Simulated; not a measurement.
# Screened interactions in TiS2 (1T sheet), part 2 of 2

Aim: U, U′ and J for the Ti t2g shell of TiS2 (1T sheet).

Non-magnetic PBE, then constrained RPA, plane waves, PAW.

So far. Step 2 (PBE bands and orbital weights): The gap is indirect, with the least direct gap 0.36 eV higher. Step 3 (Constrained RPA: Ti t2g + anion p, bands v6 to c3 …): On the Ti t2g shell, screening brings the on-site interaction from 16.2 eV down to U = 5.43 eV.

### Step 4. Constrained RPA: Ti d + anion p, bands v6 to c5, 6×6×1 mesh, medium accuracy

Level of this step: constrained RPA on PBE, plane waves, PAW.

Contents of input.yaml:

```yaml
crystal:
  lattice:
    - [0.0, 2.41619628, 2.41619628]
    - [2.41619628, -2.41619628, 0.0]
    - [16.96351674, 16.96351674, -16.96351674]
  atoms:
    - { symbol: Ti, position: [0.0, 0.0, 0.3197713847] }
    - { symbol: S, position: [0.3333333333, 0.6666666667, 0.3680292117] }
    - { symbol: S, position: [0.6666666667, 0.3333333333, 0.2715135577] }
  periodic: [true, true, false]
kpoints:
  mp_grid: { grid: [9, 9, 1] }
hamiltonian:
  xc: pbe
scf:
  occupations: { method: gaussian, width: 0.08 }
  n_extra_bands: 19
  max_iter: 150
  lower_state_search: "off"
output:
  crpa:
    kmesh: [6, 6, 1]
    target_bands: [v6, c5]
    projections: [{ species: Ti, l: d, shell: 3 }, { species: S, l: p, shell: 3 }]
  local_orbitals:
    kmesh: [12, 12, 1]
    orbitals: [{ species: Ti, l: d, shell: 3 }, { species: S, l: p, shell: 3 }]
    window: { bands: [v6, c5] }
    seedname: lo
```

The run is started by

```
> dft run input.yaml --threads 8 --pin off --max-ram 14745MiB --backend cpu --events-out ev --progress --plain --runs-dir out
```

Numbers of over 12 decimals in the logs are rounded to 6 here.

Log:

```text
[...]
Crystal: 3 atoms, lattice volume = 297.099 Å³
Basis set: ecut = 420 eV, 5811 PW (Γ)
Bands: 31, of which v1, the nominal top of the filled ones, is band 12 counted from 1 (11 counted from 0)
Symmetry: 12 space group operations
[...]
k-points: 12 of 81
[...]
SCF iter   1: F=—  HF=-4307.690174 eV  |F-HF|=—  |Δ(HF+E_count)|=         —  Δρ=1.58e-3  dr2=1.67e-2  ethr=1.77e-3  ⟨swp⟩=10.0  Hψ=2819  notcnv=0  defer=87
[...]
SCF iter   6: F=-4307.689616 eV  HF=-4307.689616 eV  |F-HF|=7.14e-8  |Δ(HF+E_count)|=   2.26e-7  Δρ=4.14e-6  dr2=3.39e-8  ethr=4.17e-10  ⟨swp⟩=18.6  Hψ=3595  notcnv=0
SCF 1 converged in 6 iterations: F = -4307.689616 eV  dr2 = 3.39e-8
[...]
cRPA screening: q 1/36
cRPA screening: q 2/36
cRPA screening: q 6/36 (q-point 3)
cRPA screening: q 10/36 (q-point 4)
cRPA screening: q 12/36 (q-point 8)
cRPA screening: q 14/36 (q-point 9)
cRPA screening: q 18/36 (q-point 10)
cRPA screening: q 22/36 (q-point 11)
cRPA screening: q 26/36 (q-point 12)
cRPA screening: q 28/36 (q-point 15)
cRPA screening: q 30/36 (q-point 16)
cRPA screening: q 34/36 (q-point 17)
cRPA screening: q 36/36 (q-point 22)
SCF converged after 6 iterations
Free energy (F): -4307.689616 eV
[...]
Internal energy: -4307.686947 eV  (E = F + TS)
E sigma→0 (E₀):  -4307.688282 eV
Entropy (-TS):   -0.002669 eV (-0.890 meV/atom)
Fermi energy:    -5.768866 eV
[...]
--- Band table (eV; the first three rows and the last of 12) ---
  k-point 0: bands = [... 8 lower, -8.5717, -7.1907, -5.7912, -5.7912, -5.3593, -5.3593, -4.7071, -2.1900, ... 15 higher]
  k-point 1: bands = [... 8 lower, -8.5223, -6.8860, -6.8364, -6.3540, -5.1848, -4.8262, -4.4591, -2.6451, ... 15 higher]
  k-point 2: bands = [... 8 lower, -8.4329, -8.3392, -6.9142, -6.7529, -5.3537, -4.3932, -4.1461, -2.9639, ... 15 higher]
  k-point 11: bands = [... 8 lower, -9.8101, -8.4216, -8.1829, -8.1829, -4.6924, -4.2005, -4.2005, -2.5986, ... 15 higher]
  the weakly bound empty levels are not read free of the cell's end (no_gap_told)
[...]
χ-basis size per q: N_G = 1055..1105
[...]
Site 0, 3D, 5 of 5 d orbitals (Wannier functions 1, 2, 3, 4, 5; wannier90's mr 1, 2, 3, 4, 5):
      screened: U = 9.8722 eV, U' = 8.8982 eV, J = 0.4722 eV
      screened, to within: U = 3.7e-2 eV, U' = 3.7e-2 eV, J = 6.4e-4 eV
      bare: V = 17.0360 eV, V' = 15.8375 eV, J = 0.5819 eV
    Site 1, 3P, 3 of 3 p orbitals (Wannier functions 6, 7, 8; wannier90's mr 1, 2, 3):
      screened: U = 7.2423 eV, U' = 6.3115 eV, J = 0.4670 eV
      screened, to within: U = 1.7e-2 eV, U' = 1.7e-2 eV, J = 7.7e-4 eV
      bare: V = 12.4443 eV, V' = 11.0736 eV, J = 0.6845 eV
    Site 2, 3P, 3 of 3 p orbitals (Wannier functions 9, 10, 11; wannier90's mr 1, 2, 3):
      screened: U = 7.2423 eV, U' = 6.3115 eV, J = 0.4670 eV
      screened, to within: U = 1.7e-2 eV, U' = 1.7e-2 eV, J = 7.7e-4 eV
      bare: V = 12.4443 eV, V' = 11.0736 eV, J = 0.6845 eV
[...]
```

Run time: 92 s. Hardware: 8 threads of Intel Xeon Platinum 8559C (Emerald Rapids), shared host; peak memory 2.9 GiB; 11 min of CPU time.

This step gave:

```
U                                                 : 9.872 eV
U prime (inter-orbital)                           : 8.898 eV
J                                                 : 0.4722 eV
bare V                                            : 17.04 eV
bare J                                            : 0.5819 eV
stated bound on U                                 : 0.03631 eV
U over bare V                                     : 0.5795
electrons in the window                           : 12
head of the constrained inverse dielectric matrix : 0.8541
least eigenvalue of the projection's overlap      : 0.7351
target functions                                  : 11
bands in the sums                                 : 34
r.m.s. miss of the model bands                    : 2.16e-4 eV
width of the target bands                         : 9.158 eV
weight of the projected orbitals in the window    : 0.9498
```

On the Ti d shell, screening brings the on-site interaction from 17.0 eV down to U = 9.87 eV.

Kanamori averages over each shell's functions. Crpa shells, by row:

```tsv
site	element	shell	orbitals	U (eV)	U' (eV)	J (eV)	bare V (eV)	bare V' (eV)	bare J (eV)	bound on U (eV)
1	Ti	3D	5	9.872	8.898	0.4722	17.04	15.84	0.5819	0.03631
2	S	3P	3	7.242	6.311	0.467	12.44	11.07	0.6845	0.01682
3	S	3P	3	7.242	6.311	0.467	12.44	11.07	0.6845	0.01682
```

Density-density elements U_iijj, eV. U matrix, by row:

```tsv
orbital	Ti1 dz2	Ti1 dxz	Ti1 dyz	Ti1 dx2-y2	Ti1 dxy	S2 pz	S2 px	S2 py	S3 pz	S3 px	S3 py
Ti1 dz2	10.18	9.13	9.13	8.963	8.744	3.467	3.843	3.457	4.11	3.64	3.64
Ti1 dxz	9.13	9.67	8.67	8.873	8.67	3.59	3.995	3.55	3.995	3.59	3.55
Ti1 dyz	9.13	8.67	9.67	8.873	8.67	3.406	3.75	3.406	3.995	3.55	3.59
Ti1 dx2-y2	8.963	8.873	8.873	10.18	9.259	3.575	4.021	3.585	3.754	3.402	3.402
Ti1 dxy	8.744	8.67	8.67	9.259	9.67	3.55	3.995	3.59	3.75	3.406	3.406
S2 pz	3.467	3.59	3.406	3.575	3.55	7.242	6.311	6.311	2.924	2.95	2.843
S2 px	3.843	3.995	3.75	4.021	3.995	6.311	7.242	6.311	2.95	2.924	2.843
S2 py	3.457	3.55	3.406	3.585	3.59	6.311	6.311	7.242	2.843	2.843	2.77
S3 pz	4.11	3.995	3.995	3.754	3.75	2.924	2.95	2.843	7.242	6.311	6.311
S3 px	3.64	3.59	3.55	3.402	3.406	2.95	2.924	2.843	6.311	7.242	6.311
S3 py	3.64	3.55	3.59	3.402	3.406	2.843	2.843	2.77	6.311	6.311	7.242
```

Exchange elements U_ijji, eV. J matrix, by row:

```tsv
orbital	Ti1 dz2	Ti1 dxz	Ti1 dyz	Ti1 dx2-y2	Ti1 dxy	S2 pz	S2 px	S2 py	S3 pz	S3 px	S3 py
Ti1 dz2	-	0.382	0.382	0.607	0.562	0.011	0.042	0.013	0.128	0.038	0.038
Ti1 dxz	0.382	-	0.488	0.502	0.488	0.047	0.08	0.008	0.08	0.047	0.008
Ti1 dyz	0.382	0.488	-	0.502	0.488	0.005	0.016	0.005	0.08	0.008	0.047
Ti1 dx2-y2	0.607	0.502	0.502	-	0.321	0.031	0.099	0.029	0.013	0.003	0.003
Ti1 dxy	0.562	0.488	0.488	0.321	-	0.008	0.08	0.047	0.016	0.005	0.005
S2 pz	0.011	0.047	0.005	0.031	0.008	-	0.467	0.467	0.009	0.011	0.006
S2 px	0.042	0.08	0.016	0.099	0.08	0.467	-	0.467	0.011	0.009	0.006
S2 py	0.013	0.008	0.005	0.029	0.047	0.467	0.467	-	0.006	0.006	0.001
S3 pz	0.128	0.08	0.08	0.013	0.016	0.009	0.011	0.006	-	0.467	0.467
S3 px	0.038	0.047	0.008	0.003	0.005	0.011	0.009	0.006	0.467	-	0.467
S3 py	0.038	0.008	0.047	0.003	0.005	0.006	0.006	0.001	0.467	0.467	-
```

Projected local orbitals of the target window. The electronic bands at the labelled points (eV, zero at the Fermi level; v1 is the highest filled band, c1 the lowest empty one):

```tsv
point	v4	v3	v2	v1	c1	c2	c3	c4
Γ	-2.80	-1.42	-0.02	-0.02	0.41	0.41	1.06	3.58
halfway	-2.90	-2.65	-1.24	-1.06	0.35	1.43	1.67	2.87
M	-2.85	-2.75	-1.94	-1.43	0.05	1.43	1.81	3.55
halfway	-2.96	-2.82	-2.37	-2.03	0.70	1.51	1.68	3.05
K	-4.04	-2.65	-2.41	-2.41	1.08	1.57	1.57	3.17
halfway	-3.23	-2.52	-2.05	-1.09	0.75	1.26	1.77	2.79
Γ	-2.80	-1.42	-0.02	-0.02	0.41	0.41	1.06	3.58
```

The same for Kohn-Sham, solved directly:

```tsv
point	v4	v3	v2	v1	c1	c2	c3	c4
Γ	-2.80	-1.42	-0.02	-0.02	0.41	0.41	1.06	3.58
M	-2.85	-2.75	-1.94	-1.43	0.05	1.43	1.81	3.55
K	-4.04	-2.65	-2.41	-2.41	1.08	1.57	1.57	3.17
Γ	-2.80	-1.42	-0.02	-0.02	0.41	0.41	1.06	3.58
```

Onsite levels, by row:

```tsv
orbital	level less Fermi level (eV)
Ti1 dz2	1.057
Ti1 dxz	0.4004
Ti1 dyz	0.4004
Ti1 dx2-y2	1.057
Ti1 dxy	0.4004
S2 pz	-1.722
S2 px	-1.722
S2 py	-1.722
S3 pz	-1.722
S3 px	-1.722
S3 py	-1.722
```

Largest distinct elements between sites. Hoppings, by row:

```tsv
from	to	cell	distance (Å)	t (eV)
S2 pz	Ti1 dz2	1 1 0	2.429	-1.65
S3 py	Ti1 dx2-y2	1 0 0	2.429	1.429
S2 py	Ti1 dyz	1 1 0	2.429	0.8768
Ti1 dz2	S3 py	-1 0 0	2.429	0.8251
S3 py	S3 px	0 -1 0	3.417	-0.5014
S2 px	S3 py	-1 0 0	3.455	0.4469
Ti1 dxy	Ti1 dxy	0 1 0	3.417	-0.4078
S2 px	S2 py	0 1 0	3.417	-0.3178
S2 px	S3 px	0 0 0	3.455	0.2889
S2 px	S2 px	0 -1 0	3.417	0.2835
Ti1 dx2-y2	Ti1 dx2-y2	0 -1 0	3.417	-0.2823
Ti1 dz2	Ti1 dz2	-1 -1 0	3.417	-0.2007
```

### Step 5. The windows together

Times are wall times on 8 threads of Intel Xeon Platinum 8559C (Emerald Rapids), shared host, good to a factor of about two.

```tsv
target	bands	functions	width (eV)	bare V (eV)	U (eV)	U′ (eV)	J (eV)	U/V	time
Ti t2g + anion p	v6–c3	9	7.03	16.16	5.43	4.49	0.46	0.34	69 s
Ti d + anion p	v6–c5	11	9.16	17.04	9.87	8.90	0.47	0.58	92 s
```

### Step 6. What came out

```
Ti t2g + anion p : U 5.43 eV, U′ 4.49 eV, J 0.46 eV, bare V 16.2 eV
Ti d + anion p   : U 9.87 eV, U′ 8.90 eV, J 0.47 eV, bare V 17.0 eV
method           : constrained RPA on non-magnetic PBE, 6×6×1 mesh, static; search for lower states off
```

In words: For Ti t2g + anion p, screening cuts the on-site interaction from 16.16 eV to 5.43 eV (34 %), while J goes only from 0.58 eV to 0.46 eV: the monopole is screened far more than the multipoles. U − 2J differs from U′ by +0.01 eV, so the Kanamori relation holds well. With the window Ti d + anion p U becomes 9.87 eV and the bare V 17.04 eV, so U/V goes from 0.34 to 0.58. The parent state is non-magnetic and the interaction static (zero frequency); U depends on the window and the orbitals, so it belongs to this model alone. A window that holds the anion p bands defines a model with explicit ligands; its U belongs to that model and is not the U of DFT+U.

[Paths, hosts, dates, memory and timing lines, banners, echoed tables and standing remarks are left out of the program output.]

[Logs are printed without paths, hosts, clocks, repeated set-up lines and the standing remarks that a program may print on its own settings, such as how far it seeks lower states.]

[Runs of the session that timed out or met a known fault of the program may be left out.]

[Hosts, paths, dates, database ids (printed as entryN), source tags and the programs' standing remarks are cut or masked in the printed files.]
